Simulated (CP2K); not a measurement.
# Inner-shell spectrum of formamidine, part 3 of 3

Aim: the absorption lines of gas-phase formamidine (C K and N K edges), atom by atom, and how they depend on functional, basis and the core-level correction.

CP2K 2026.2; core excitations of formamidine by linear-response TDDFT with core-valence separation.

So far. Step 8 (Another functional, N K edge): Against PBEh(45%) in aug-cc-pVTZ, the leading line moves by +4.88 eV, to 399.62 eV; the strength of N3's goes from 0.0442 to 0.0524. For N1 the rule picks another line of the list in the two runs, so no shift is given. The next line of N3 over the strength cut lies 2.83 eV higher, against 2.20. Step 9 (Another basis, C K edge): Against PBEh(45%) in aug-cc-pVTZ, the leading line moves by +0.08 eV, to 282.52 eV.

### Step 10. GW2X on another functional, N K edge

Level of this step: core excitations by linear-response TDDFT with core-valence separation, all-electron GAPW, PBEh(60%), GW2X correction of the core level (CP2K).

Changed: functional from PBEh(45%) to PBEh(60%) and GW2X switched on. The orbitals of the earlier run with this functional and basis are copied in, so most of the SCF is skipped.

Contents of run.inp:

```
&GLOBAL
  PROJECT mol
  RUN_TYPE ENERGY
  PRINT_LEVEL LOW
  PREFERRED_DIAG_LIBRARY SCALAPACK
&END GLOBAL
&FORCE_EVAL
  &DFT
    BASIS_SET_FILE_NAME EMSL_BASIS_SETS
    POTENTIAL_FILE_NAME POTENTIAL
    AUTO_BASIS RI_XAS MEDIUM
    CHARGE 0
    &MGRID
      CUTOFF 300
      REL_CUTOFF 50
      NGRIDS 5
    &END MGRID
    &QS
      METHOD GAPW
    &END QS
    &POISSON
      PERIODIC NONE
      PSOLVER WAVELET
    &END POISSON
    &SCF
      SCF_GUESS RESTART
      EPS_SCF 1.0E-07
      MAX_SCF 60
    &END SCF
    &XC
      &XC_FUNCTIONAL
        &HYB_GGA_XC_PBEH
          _BETA 0.60
        &END HYB_GGA_XC_PBEH
      &END XC_FUNCTIONAL
      &HF
        FRACTION 0.6
        &MEMORY
          MAX_MEMORY 3600
        &END MEMORY
      &END HF
    &END XC
    &XAS_TDP
      &DONOR_STATES
        DEFINE_EXCITED BY_INDEX
        ATOM_LIST 1 3
        STATE_TYPES 1s 1s
        N_SEARCH 3
        LOCALIZE
      &END DONOR_STATES
      TAMM_DANCOFF T
      N_EXCITED 30
      GRID N 150 200
      &KERNEL
        RI_REGION 3
        &XC_FUNCTIONAL
          &HYB_GGA_XC_PBEH
            _BETA 0.60
          &END HYB_GGA_XC_PBEH
        &END XC_FUNCTIONAL
        &EXACT_EXCHANGE
          FRACTION 0.6
        &END EXACT_EXCHANGE
      &END KERNEL
      &GW2X
      &END GW2X
    &END XAS_TDP
    &LOCALIZE
    &END LOCALIZE
  &END DFT
  &SUBSYS
    &CELL
      ABC 11 11 11
      PERIODIC NONE
    &END CELL
    &TOPOLOGY
      &CENTER_COORDINATES
      &END CENTER_COORDINATES
    &END TOPOLOGY
    &COORD
      N     0.194460    0.756579   -0.467851
      C    -0.073083   -0.559725   -0.149714
      N    -0.560141   -1.042333    0.935722
      H     0.217474    1.442410    0.281069
      H     0.803852    0.952319   -1.254559
      H     0.134795   -1.248347   -0.979453
      H    -0.717358   -0.300904    1.634787
    &END COORD
    &KIND N
      BASIS_SET aug-cc-pVTZ
      POTENTIAL ALL
    &END KIND
    &KIND C
      BASIS_SET aug-cc-pVTZ
      POTENTIAL ALL
    &END KIND
    &KIND H
      BASIS_SET aug-cc-pVTZ
      POTENTIAL ALL
    &END KIND
  &END SUBSYS
&END FORCE_EVAL
```

Launch:

```bash
$ OMP_NUM_THREADS=2 cp2k.psmp -i run.inp -o run.out
```

Numbers of over 12 decimals in the logs are rounded to 6 here.

Output:

```text
 [... SCF ...]
 Total energy:                                              -149.902373
 [...]
  # Start of calculations for donor state of type 1s for atom   1 of kind N
    The following localized MO(s) have been associated with the donor state(s)
    based on the overlap with the components of a minimal STO basis:
                                             Spin   MO index     overlap(sum)
                                                1          1          1.00188
[...]
4                        0.000054
      Final GW2X shift for this donor MO (eV):  -2.699928
    Calculations done:
    First singlet XAS excitation energy (eV):                396.916875
    Ionization potentials for XPS (GW2X):                    403.064267
  !===========================================================================!
  !     End of TDDFPT driven X-rays absorption spectroscopy calculations      !
  !===========================================================================!
 ENERGY| Total FORCE_EVAL ( QS ) energy [hartree]           -149.135100
```

Elapsed: 28 s, on 2 threads of Arm Neoverse V2, shared host; peak memory 3.2 GiB; 50 s of CPU time.

The closing ENERGY line (-149.135 Ha) differs from the SCF total energy (-149.902 Ha); it is printed after the GW2X step and isn't used here.

Against PBEh(45%) in aug-cc-pVTZ, the leading line moves by +2.18 eV, to 396.92 eV. For N1 the rule picks another line of the list in the two runs, so no shift is given. The next line of N3 over the strength cut lies 2.83 eV higher, against 2.20.

| atom | GW2X shift (eV) | core ionisation energy (eV) | leading line (eV) | term value (eV) |
| --- | --- | --- | --- | --- |
| N1 | -2.36 | 405.01 | 400.92 | 4.09 |
| N3 | -2.70 | 403.06 | 396.92 | 6.14 |

### Step 11. Another basis, C K edge

Changed: basis from aug-cc-pVTZ to aug-pc-1.

Contents of run.inp:

```
&GLOBAL
  PROJECT mol
  RUN_TYPE ENERGY
  PRINT_LEVEL LOW
  PREFERRED_DIAG_LIBRARY SCALAPACK
&END GLOBAL
&FORCE_EVAL
  &DFT
    BASIS_SET_FILE_NAME EMSL_BASIS_SETS
    POTENTIAL_FILE_NAME POTENTIAL
    AUTO_BASIS RI_XAS MEDIUM
    CHARGE 0
    &MGRID
      CUTOFF 300
      REL_CUTOFF 50
      NGRIDS 5
    &END MGRID
    &QS
      METHOD GAPW
    &END QS
    &POISSON
      PERIODIC NONE
      PSOLVER WAVELET
    &END POISSON
    &SCF
      SCF_GUESS ATOMIC
      EPS_SCF 1.0E-07
      MAX_SCF 60
    &END SCF
    &XC
      &XC_FUNCTIONAL
        &HYB_GGA_XC_PBEH
          _BETA 0.45
        &END HYB_GGA_XC_PBEH
      &END XC_FUNCTIONAL
      &HF
        FRACTION 0.45
        &MEMORY
          MAX_MEMORY 3600
        &END MEMORY
      &END HF
    &END XC
    &XAS_TDP
      &DONOR_STATES
        DEFINE_EXCITED BY_INDEX
        ATOM_LIST 2
        STATE_TYPES 1s
        N_SEARCH 3
        LOCALIZE
      &END DONOR_STATES
      TAMM_DANCOFF T
      N_EXCITED 30
      GRID C 150 200
      &KERNEL
        RI_REGION 3
        &XC_FUNCTIONAL
          &HYB_GGA_XC_PBEH
            _BETA 0.45
          &END HYB_GGA_XC_PBEH
        &END XC_FUNCTIONAL
        &EXACT_EXCHANGE
          FRACTION 0.45
        &END EXACT_EXCHANGE
      &END KERNEL
    &END XAS_TDP
    &LOCALIZE
    &END LOCALIZE
  &END DFT
  &SUBSYS
    &CELL
      ABC 11 11 11
      PERIODIC NONE
    &END CELL
    &TOPOLOGY
      &CENTER_COORDINATES
      &END CENTER_COORDINATES
    &END TOPOLOGY
    &COORD
      N     0.194460    0.756579   -0.467851
      C    -0.073083   -0.559725   -0.149714
      N    -0.560141   -1.042333    0.935722
      H     0.217474    1.442410    0.281069
      H     0.803852    0.952319   -1.254559
      H     0.134795   -1.248347   -0.979453
      H    -0.717358   -0.300904    1.634787
    &END COORD
    &KIND N
      BASIS_SET aug-pc-1
      POTENTIAL ALL
    &END KIND
    &KIND C
      BASIS_SET aug-pc-1
      POTENTIAL ALL
    &END KIND
    &KIND H
      BASIS_SET aug-pc-1
      POTENTIAL ALL
    &END KIND
  &END SUBSYS
&END FORCE_EVAL
```

Output:

```text
 [... SCF ...]
 Total energy:                                              -149.818767
 [...]
  # Start of calculations for donor state of type 1s for atom   2 of kind C
    The following localized MO(s) have been associated with the donor state(s)
    based on the overlap with the components of a minimal STO basis:
                                             Spin   MO index     overlap(sum)
                                                1          3          0.99793
    The next best overlap for spin 1 is 0.00000 for MO with index    1
    Mulliken population analysis retricted to the associated MO(s) yields:
                                                  Spin  MO index     charge
                                                     1         3      0.998
    Calculations done:
    First singlet XAS excitation energy (eV):                282.500798
  !===========================================================================!
  !     End of TDDFPT driven X-rays absorption spectroscopy calculations      !
  !===========================================================================!
 ENERGY| Total FORCE_EVAL ( QS ) energy [hartree]           -149.818767
```

Run time: 21 s. Hardware: 2 threads; peak memory 1.1 GiB; 36 s of CPU time.

Against PBEh(45%) in aug-cc-pVTZ, the leading line moves by +0.06 eV, to 282.50 eV.

| atom | energy (eV) | states | strength, one atom |
| --- | --- | --- | --- |
| C2 (bonded to 2 N and H) | 282.50 | 1 | 0.0715 |
|  | 285.50 | 1 | 0.0118 |
|  | 286.06 | 1 | 0.0045 |
|  | 286.71 | 1 | 0.0030 |

### Step 12. The C K edge level by level

| level | exact exchange (%) | C2 (eV) |
| --- | --- | --- |
| PBEh(45%) | 45 | 282.44 |
| BHandHLYP | 50 | 284.34 |
| PBEh(45%) + GW2X | 45 | 287.68 |

Leading lines.

### Step 13. The N K edge level by level

| level | exact exchange (%) | N1 (eV) | N3 (eV) |
| --- | --- | --- | --- |
| PBEh(45%) | 45 | 398.07* | 394.74 |
| PBEh(60%) | 60 | 403.28 | 399.62 |
| PBEh(45%) + GW2X | 45 | 402.00* | 398.31 |
| PBEh(60%) + GW2X | 60 | 400.92 | 396.92 |

Leading lines; a star marks one with a weaker line over the strength cut below it.

### Step 14. What came out

| Quantity | Value |
| --- | --- |
| C 1s ionisation energy, PBEh(45%) + GW2X | C2 293.00 eV |
| N 1s ionisation energy, PBEh(45%) + GW2X | N1 404.80 and N3 402.83 eV |
| C K edge, leading lines, PBEh(45%) + GW2X | C2 287.68 eV |
| N K edge, leading lines, PBEh(45%) + GW2X | N1 402.00 eV and N3 398.31 eV |

At the C K edge the leading line of C2 moves from 282.4 eV (PBEh(45%)) to 284.3 eV (BHandHLYP); with GW2X it lies at 287.7 eV (PBEh(45%)). At PBEh(45%) + GW2X the leading lines run from N3 (bonded to C and H) to N1 (bonded to C and 2 H) over 3.69 eV. Lines are vertical, at one geometry, with no vibrational structure. GW2X ionisation energies and lines can be off by 1 to 2 eV either way, and a good line position may hide errors that cancel. These values hold no scalar relativity, about 0.1 eV for C 1s. Rydberg lines, and the discretised continuum above threshold, depend on the basis and the box.

[Banner, clock and machine lines of the logs are left out without a mark of their own.]

[Logs are printed without paths, hosts, clocks, repeated set-up lines and the standing remarks that a program may print on its own settings, such as how far it seeks lower states.]

[Hosts, paths, dates, database ids (printed as entryN), source tags and the programs' standing remarks are cut or masked in the printed files.]
